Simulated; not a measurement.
# Dipole repulsion and the weakening of the Cs bond on Ti(0001) between 1/9 and 1/4 monolayer

## Problem

Caesium lowers the work function of a metal, which makes it useful on electron emitters, but it is held less firmly as the layer fills. The adatoms give up charge to the metal and stand on it as parallel dipoles, which repel one another. The same dipoles shift the work function, so a work-function curve should foretell part of the loss of binding.

Consider Cs on the (0001) face of hcp titanium, in triangular nets with one Cs to nine surface atoms (1/9 monolayer, index 1) and one to four (1/4 monolayer, index 2). The work functions and total energies are computed with the PBE functional on a thin slab.

| quantity | symbol | value | unit | origin |
| --- | --- | --- | --- | --- |
| area of the 1×1 cell | A_1 | 7.537 | Å² | from the measured lattice constant |
| work function of the clean face | φ_0 | 4.373 | eV | computed [1] |
| work function at 1/9 ML | φ_1 | 2.043 | eV | computed [1] |
| work function at 1/4 ML | φ_2 | 1.599 | eV | computed [1] |
| lattice sum Σ 1/r³ over a triangular net, in units of n^(3/2) | S | 8.893 | – | pure number |
| total energy of the clean slab, 1×1 cell | E_clean | −9996.7499 | eV | computed [1] |
| total energy of the cell of 9 surface atoms with one Cs | E_1 | −95642.851 | eV | computed [1] |
| total energy of the cell of 4 surface atoms with one Cs | E_2 | −45658.828 | eV | computed [1] |

[1] Computed: unnamed code, plane-wave DFT, PBE, built-in PAW.

Constants: e^2/4πε_0 = 14.4 eV Å.

(a) Find the dipole per adatom at each coverage.

(b) Derive the repulsion energy per adatom, allowing each dipole to shrink in the field of the others.

(c) Find the weakening of the bond that this repulsion predicts, and decide how far it depends on the extrapolated dipole of a lone adatom.

(d) What share of the weakening found from the total energies does it explain?

## Solution

### Dipoles from the work function

Treat each adatom as a charge q at height d above the image plane, with dipole μ = qd. A sheet of n such dipoles per area changes the work function by (Helmholtz)

Δφ = −e n μ/ε₀, so μ = −Δφ ε₀/(e n).

The adatom densities are

n₁ = 1/(9A₁) = 1/(9 × 7.537 Å²) = 0.01474 Å⁻²

n₂ = 1/(4A₁) = 1/(4 × 7.537 Å²) = 0.03317 Å⁻²

With μ in e Å, the factor ε₀/e² becomes 1/(4π × 14.4 eV Å):

μ₁ = −(2.043 − 4.373)/(4π × 14.4 × 0.01474) = 2.330/2.667 = 0.874 e Å

μ₂ = −(1.599 − 4.373)/(4π × 14.4 × 0.03317) = 2.774/6.002 = 0.462 e Å

The positive end points outwards. The dipole falls by nearly half, so it cannot be treated as fixed.

### Repulsion of polarisable dipoles

Two adatoms at distance r repel directly, and each is attracted by the other's image. Their interaction energy is

w(r) = (q²/4πε₀) [1/r − 1/√(r² + 4d²)] ≈ 2μ²/(4πε₀r³) for r ≫ d.

Summing over the net and sharing each pair between two adatoms gives Kμ² per adatom, with

K = S n^(3/2)/(4πε₀).

If changing the dipole from its lone value μ₀ costs a quadratic energy with polarisability α, the energy per adatom is

W(μ) = (μ − μ₀)²/2α + Kμ².

Its minimum gives Topping's relation and the repulsion energy U:

1/μ = 1/μ₀ + 2αK/μ₀

U = Kμμ₀ = μμ₀ S n^(3/2)/(4πε₀)

Since 1/μ is linear in n^(3/2), the two known dipoles fix the lone one:

μ₀ = (n₂^(3/2) − n₁^(3/2)) / (n₂^(3/2)/μ₁ − n₁^(3/2)/μ₂)

μ₀ = 0.004252/(0.006912 − 0.003874) = 1.40 e Å

### Predicted weakening

U₁ = 14.4 × 8.893 × 0.874 × 1.40 × 0.01474^(3/2) = 0.280 eV

U₂ = 14.4 × 8.893 × 0.462 × 1.40 × 0.03317^(3/2) = 0.500 eV

ΔU = U₂ − U₁ = 0.500 − 0.280 = 0.220 eV

The two-point extrapolation looks like the weak link, but it drops out of the difference. Putting the expression for μ₀ into μ₀(K₂μ₂ − K₁μ₁) leaves

ΔU = μ₁μ₂(K₂ − K₁).

The separate values U₁ and U₂ depend on μ₀. Their difference requires only that Topping's line hold between the two coverages.

### Weakening from the total energies

Subtracting the clean slab from each covered cell leaves the energy of one bound Cs. The energy of the free atom cancels between the coverages:

ΔE_ad = (E₂ − 4E_clean) − (E₁ − 9E_clean)

ΔE_ad = (−45658.828 + 4 × 9996.7499) − (−95642.851 + 9 × 9996.7499) = 0.273 eV

The positive sign means weaker binding at 1/4 monolayer.

| quantity | by hand | reference | unit | hand value less reference |
| --- | --- | --- | --- | --- |
| change of adsorption energy | 0.220 | 0.273 (a) | eV | −0.0530 |

(a) Full calculation: the total energies in the data.

### The share due to dipoles

In the point-dipole form, repulsion gives 0.220/0.273 = 0.81 of the computed weakening, about four fifths. The finite height of the adatoms, treated below, lowers this share. Whether the shortfall of 0.053 eV is real cannot be told from these runs. Runs with a denser k-mesh, a higher cutoff or a thicker slab were left out, so the error of the 0.273 eV is unknown. The clean slab matters most here: its energy enters five times, and it was computed in a shorter cell than the covered slabs, with a different grid spacing along the normal. An error of 0.053/5 = 0.011 eV in E_clean, if of the right sign, would account for the whole shortfall. All three runs also warned of a rough exchange-correlation potential where the density is thin, and the effect of this was not tested. The remainder therefore cannot be assigned to another interaction.

The work functions come from the same runs as the energies. The comparison therefore tests the electrostatic argument, not PBE's description of Cs on titanium.

The point-dipole form is strained at the higher coverage, where neighbours are only about 6 Å apart, against about 9 Å at the lower. For an assumed height d of roughly 2 Å, the full expression for w(r) lies below its r⁻³ limit by about a quarter at 6 Å and an eighth at 9 Å. Distant neighbours are affected less. This argues for lowering ΔU by some hundredths of an eV. The shortfall then grows beyond 0.053 eV and the share drops below four fifths, though dipole repulsion remains the larger part of the computed weakening. How far the share drops depends on d, which is assumed here and not computed. In denser layers the Cs valence orbitals overlap strongly, and a model of separate dipoles fails.

### Use in a desorption experiment

An experimenter could use measured work functions to estimate how much sooner a denser Cs layer desorbs. Desorption probes the cost of removing one adatom, d(nU)/dn = U + (3/2)Kμ², rather than the mean energy U. Here the added term is about a quarter of an eV at both coverages, because the fall of μ² offsets the growth of K, so the predicted change remains about 0.2 eV for point dipoles. The finite height of the adatoms lowers this change by more than it lowers ΔU, because the added term also loses more at the higher coverage.

At ordinary heating rates the desorption energy is roughly 30 k_BT at the peak, with k_B Boltzmann's constant. A change of 0.2 eV then moves the peak down by about 80 K. The error of this change is not known, since the total energies check only the mean energy. If the missing 0.053 eV came from a term proportional to n, d(nU)/dn would count it twice, as 2 × 0.053 = 0.106 eV, and the peak would move by a further 80 × 0.106/0.2 = 42 K. The estimate thus gives the direction and rough size of the shift, enough for a first, wide choice of heating range. It is too coarse for predicting the lifetime of a coating: near 700 K an error of only 0.05 eV changes the desorption rate by a factor of about two, and doubling the error squares that factor.

The measurement itself is forgiving. Since μ varies as Δφ/n and K as n^(3/2), ΔU varies as Δφ₁Δφ₂/√n when both coverages share one scale error. A 10% error in that scale changes ΔU by only about 5%. An error of 0.1 eV in the clean work function enters both shifts and changes ΔU by about 8%.

Wall times in the study that this comes from, which may hold more runs than are used here (PBE, cutoff 420 eV), all on 4 threads of Arm Neoverse V2, shared host:

| run | formula | atoms | k-mesh | wall time |
| --- | --- | --- | --- | --- |
| relaxation of atoms | Ti | 4 | 12×12×1 | 8.1 s |
| relaxation of atoms | CsTi36 | 37 | 4×4×1 | 7.3 min |
| relaxation of atoms and DOS | CsTi16 | 17 | 6×6×1 | 1.8 min |
